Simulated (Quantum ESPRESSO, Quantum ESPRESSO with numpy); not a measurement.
## Zn4Se3S (ordered alloy, x = 0.75, cubic ordering, run in its primitive cell, cell built by hand): Seebeck coefficient, 300 K against p-type doping, fitted and tested on a withheld row

The structure was built from a prototype and need not be the compound's stable phase.

System: Zn4Se3S (ordered alloy, x = 0.75, cubic ordering, run in its primitive cell, cell built by hand), 3 Se, 1 S and 4 Zn in the cell, space group P-43m. Cell as run: a = 5.558, b = 5.558, c = 5.558 Å, angles 90.0, 90.0, 90.0°, 8 atoms.

Method: DFT PBEsol, scalar-relativistic, plane waves, GBRV ultrasoft pseudopotentials (Quantum ESPRESSO 7.5). Settings shared by all rows: cutoff 45 Ry. The valence top is 3-fold degenerate, so holes have several branches whose masses depend on direction. Spin–orbit coupling, left out here, would split a branch off, which lowers the hole density of states and the p-type Seebeck coefficient. Semilocal functionals usually give gaps that are too small, and light masses that are too light along with them. Spin–orbit coupling is left out, which can shift and split bands of the heavier elements.

Mean of the diagonal.

Results; the value marked ? is withheld:

```csv
p-type doping (cm⁻³),"Seebeck coefficient, 300 K (μV/K)"
1.000e17,782.2
1.000e18,?
3.000e18,489.6
1.000e19,386.9
3.000e19,294.8
1.000e20,198.1
3.000e20,121.0
1.000e21,62.4
```

**Question.** What Seebeck coefficient, 300 K should the row at p-type doping = 1.000e18 cm⁻³ hold? Fit a suitable law to the other rows.

**Law.** For a non-degenerate semiconductor the Seebeck coefficient moves by (k/e) ln 10 = 198 μV/K for each decade of carriers, a straight line in log10 n. Only rows with |S| over 200 μV/K (a picked bound, near the onset of degeneracy) and past any maximum of |S| are used. In symbols, S = c0 + c1 log10 n, with Seebeck coefficient, 300 K in μV/K.

**Fit.** Least squares on 4 rows: the means are 18.4885 for log10 n and 488.375 for the value; the sums about the means are Sxx = 3.45453 and Sxy = -680.626. So c1 = Sxy/Sxx = -197.024 and c0 = 488.375 − c1 × 18.4885 = 4131.06.

```csv
p-type doping (cm⁻³),log10 n,computed,fit,computed − fit
1.000e17,17,782.2,781.65,0.55
3.000e18,18.477,489.6,490.65,-1.05
1.000e19,19,386.9,387.60,-0.70
3.000e19,19.477,294.8,293.62,1.18
```

The slope is -197 μV/K a decade, 99 % of the non-degenerate 198.

**Prediction.** At p-type doping = 1.000e18 cm⁻³, log10 n = 18, so the law predicts 584.63 μV/K. The computed value is 584.0 μV/K, 0.63 below the prediction (0.1 % of it). The row lies between fitted rows, so this is an interpolation. The miss is smaller than the rms residual of the fit, 0.91.

Wall times in the study that this comes from, which may hold more runs than are used here (Quantum ESPRESSO's pw.x, PBEsol, Zn4Se3S, 8 atoms, cutoff 45 Ry), all on 4 MPI ranks of Arm Neoverse V1, shared host:

| run | k-mesh | dense mesh | runs | wall time |
| --- | --- | --- | --- | --- |
| SCF | 4×4×4 | – | 2 | 33 to 49 s each |
| cell relaxation | 4×4×4 | – | 1 | 5.6 min |
| states at fixed density | 10×10×10 | 10×10×10 | 1 | 2.5 min |
| bands at fixed density | – | – | 2 | 2.3 to 4.2 min each |

Each time is that of one step. Some steps read the files of earlier runs, which need not all be listed here.

[Launcher and loader lines and one remark on files are left out of these logs.]

[Logs are printed without paths, hosts, clocks, repeated set-up lines and the standing remarks that a program may print on its own settings, such as how far it seeks lower states.]

[Hosts, paths, dates, database ids (printed as entryN), source tags and the programs' standing remarks are cut or masked in the printed files.]
